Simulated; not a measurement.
# Gap series from Rh(111) / 4.75 Å vacuum / Rh(111), part 2 of 2

Aim: how fast does the conductance fall with the vacuum gap, starting from Rh(111) / 4.75 Å vacuum / Rh(111)?

unnamed code; plane-wave DFT, LDA, PAW files; density and current solved under bias between two reservoirs (Landauer), atoms on ideal sites; PAW set soft_1.

So far, I/V at the lowest positive bias, per cell (G₀): step 2 (gap of 4.75 Å) 0.110; step 3 (another cell, gap 6.5 A, plane to plane) 0.00403.

## (4) The sweep at 3.25 Å, gap 3.25 A, plane to plane

The electrodes are moved to 3.25 Å; the physical settings stay.

The cell differs from the one that the last finished run ended in (c 68.806 → 65.556 Å).

Contents of input.yaml:

```yaml
crystal:
  lattice:
    - [2.6891977995, 0.0, 0.0]
    - [-1.3445988998, 2.3289136102, 0.0]
    - [0.0, 0.0, 65.5558577926]
  atoms:
    - { symbol: Rh, position: [0.0, 0.0, 0.1067791687] }
    - { symbol: Rh, position: [0.3333333333, 0.6666666667, 0.1402730605] }
    - { symbol: Rh, position: [0.6666666667, 0.3333333333, 0.1737669524] }
    - { symbol: Rh, position: [0.0, 0.0, 0.2072608442] }
    - { symbol: Rh, position: [0.3333333333, 0.6666666667, 0.240754736] }
    - { symbol: Rh, position: [0.6666666667, 0.3333333333, 0.2742486278] }
    - { symbol: Rh, position: [0.0, 0.0, 0.3077425196] }
    - { symbol: Rh, position: [0.3333333333, 0.6666666667, 0.3412364114] }
    - { symbol: Rh, position: [0.6666666667, 0.3333333333, 0.3747303032] }
    - { symbol: Rh, position: [0.0, 0.0, 0.4082241951] }
    - { symbol: Rh, position: [0.3333333333, 0.6666666667, 0.4417180869] }
    - { symbol: Rh, position: [0.6666666667, 0.3333333333, 0.4752119787] }
    - { symbol: Rh, position: [0.3333333333, 0.6666666667, 0.5247880213] }
    - { symbol: Rh, position: [0.6666666667, 0.3333333333, 0.5582819131] }
    - { symbol: Rh, position: [0.0, 0.0, 0.5917758049] }
    - { symbol: Rh, position: [0.3333333333, 0.6666666667, 0.6252696968] }
    - { symbol: Rh, position: [0.6666666667, 0.3333333333, 0.6587635886] }
    - { symbol: Rh, position: [0.0, 0.0, 0.6922574804] }
    - { symbol: Rh, position: [0.3333333333, 0.6666666667, 0.7257513722] }
    - { symbol: Rh, position: [0.6666666667, 0.3333333333, 0.759245264] }
    - { symbol: Rh, position: [0.0, 0.0, 0.7927391558] }
    - { symbol: Rh, position: [0.3333333333, 0.6666666667, 0.8262330476] }
    - { symbol: Rh, position: [0.6666666667, 0.3333333333, 0.8597269395] }
    - { symbol: Rh, position: [0.0, 0.0, 0.8932208313] }
kpoints:
  mp_grid: { grid: [8, 8, 1] }
hamiltonian:
  xc: lda
  pseudopotentials: { kind: paw, paw: { folder: soft_1 }, xc_functional: pbe }
scf:
  occupations: { method: fermi_dirac, width: 0.1 }
  max_iter: 80
output:
  current_voltage:
    leads: [[5, 6], [17, 18]]
    bias: [0.6]
    kmesh: [24, 24]
    de: 0.036
    electrode_ends: [11, 12]
  write_potential: true
  write_density: true
  volumetric_format: npy
```

The run is started by

```sh
$ dft run input.yaml --threads 4 --pin off --max-ram 15360MiB --backend cpu --events-out ev --progress --plain --runs-dir out
```

Numbers of over 12 decimals in the logs are rounded to 6 here.

What it wrote:

```text
[...]
Crystal: 24 atoms, lattice volume = 410.570 Å³
Basis set: ecut = 420 eV, 8145 PW (Γ)
Bands: 245, of which v1, the nominal top of the filled ones, is band 204 counted from 1 (203 counted from 0)
Symmetry: 12 space group operations
[...]
k-points: 10 of 64
[...]
k-point 2: bands = [... 200 lower, 15.6718, 15.6834, 15.6897, 15.8133, 15.8266, 15.8551, 15.9441, 15.9614, ... 37 higher]
  k-point 9: bands = [... 200 lower, 16.8142, 16.8235, 16.8704, 16.8926, 16.9953, 17.0014, 17.0081, 17.0172, ... 37 higher]
--- Current–voltage curve ---
[...]
electrodes : end at 31.15 and 34.40 Å
  density    : 256 bands, filled at a thermal energy of 1.000e-1 eV; current at 300 K
[...]
At 0 V the conductance is 6.5774e-5 S, 1.0502e15 S/m².
[key lines of the parts left out:]
SCF converged after 11 iterations
Free energy (F): -150684.816138 eV
Fermi energy:    16.676982 eV
```

The job ended after 6.4 min (4 threads of Arm Neoverse V1, shared host; peak memory 3 GiB).

This step gave:

| Quantity | Value |
| --- | --- |
| free energy | -150684.8161 eV |
| energy at zero smearing | -150684.1783 eV |
| Fermi energy | 16.68 eV |
| conductance at 0 V | 1.05e15 S/m² |
| conductance at 0 V per cell | 0.8489 G₀ |
| current at 0.6 V | 3.44e-5 A |
| voltage drop at 0.6 V | 0.4480 V |
| I/V at the lowest positive bias, per cell | 0.7405 G₀ |

Cell area 6.263 Å². Current through one cell, I against bias:

```csv
bias (V),"current through one cell, I (μA)"
0.000,0
0.600,34.4
```

I/V at 0.6 V is 0.7405 G0 per cell, against 0.004034 at 6.5 Å.

By hand for the two widest gaps: β = ln(0.110/0.00403) / (6.5 − 4.75) Å = 1.89 Å⁻¹, and ħ²β²/8m = 0.9525 eV Å² × β² = 3.40 eV.

## (5) Cost and result by level

Times are for 4 threads of Arm Neoverse V1, shared host. The series side by side:

```csv
no.,"gap (A, plane to plane)","I/V at the lowest positive bias, per cell (G₀)",current at 0.6 V (A),time,memory (GiB)
1,3.25,0.7405,3.44e-5,6.4 min,3.0
2,4.75,0.1101,5.12e-6,6.6 min,3.5
3,6.5,0.004034,1.88e-7,6.4 min,3.3
```

The runs together. Table of transmission per spin at 0 V, zone mean by energy, zero at the Fermi level:

```csv
energy (eV),3.25,4.75,6.5
-0.288,0.791,0.126,0.00382
-0.252,0.790,0.134,0.00368
-0.216,0.818,0.149,0.00480
-0.180,0.825,0.134,0.00318
-0.144,0.834,0.117,0.00272
-0.108,0.813,0.117,0.00350
-0.072,0.823,0.118,0.0105
-0.036,0.836,0.111,0.0124
0.000,0.847,0.118,0.0103
0.036,0.860,0.116,0.00700
0.072,0.870,0.125,0.00524
0.108,0.875,0.119,0.00423
0.144,0.853,0.119,0.00379
0.180,0.851,0.120,0.00356
0.216,0.841,0.116,0.00343
0.252,0.857,0.113,0.00337
0.288,0.822,0.111,0.00337
```

## (6) Summary of results

```json
{
 "I/V at 0.6 V, gap 3.25 Å": "0.7405 G0 per cell",
 "I/V at 0.6 V, gap 4.75 Å": "0.1101 G0 per cell",
 "I/V at 0.6 V, gap 6.5 Å": "0.004034 G0 per cell",
 "decay constant β over all gaps": "1.61 Å⁻¹",
 "decay constant β between the two widest gaps": "1.89 Å⁻¹",
 "apparent barrier ħ²β²/8m from the widest gaps": "3.40 eV"
}
```

What this shows: Between the two widest gaps the current (at 0.6 V) falls by a factor of 6.6 per ångström (β = 1.9 Å⁻¹), an apparent barrier of 3.4 eV. The gaps are counted from plane to plane of nuclei. Over all gaps β is 1.6 Å⁻¹, lower, since the current saturates towards contact (0.74 G0 per cell at 3.25 Å). An apparent barrier under the work function is expected while the two surface potentials overlap. The conductance at 0 V is 2.3 times I/V at 6.5 Å. At 6.5 Å the 0 V transmission averaged over ±0.3 eV is 0.0052; the step from there to 0.0040 is the change of the transmission under bias. The decay is taken from the current. At 0.6 V the share of the bias that falls between the cuts in the two leads rises from 75 % at 3.25 Å to 99.7 % at 6.5 Å. On every other k-point the current at 6.5 Å differs by up to 6.9 % (at 0.6 V), a sign, though no proof, that the mesh serves.

[Logs are printed without paths, hosts, clocks, repeated set-up lines and the standing remarks that a program may print on its own settings, such as how far it seeks lower states.]

[Hosts, paths, dates, database ids (printed as entryN), source tags and the programs' standing remarks are cut or masked in the printed files.]
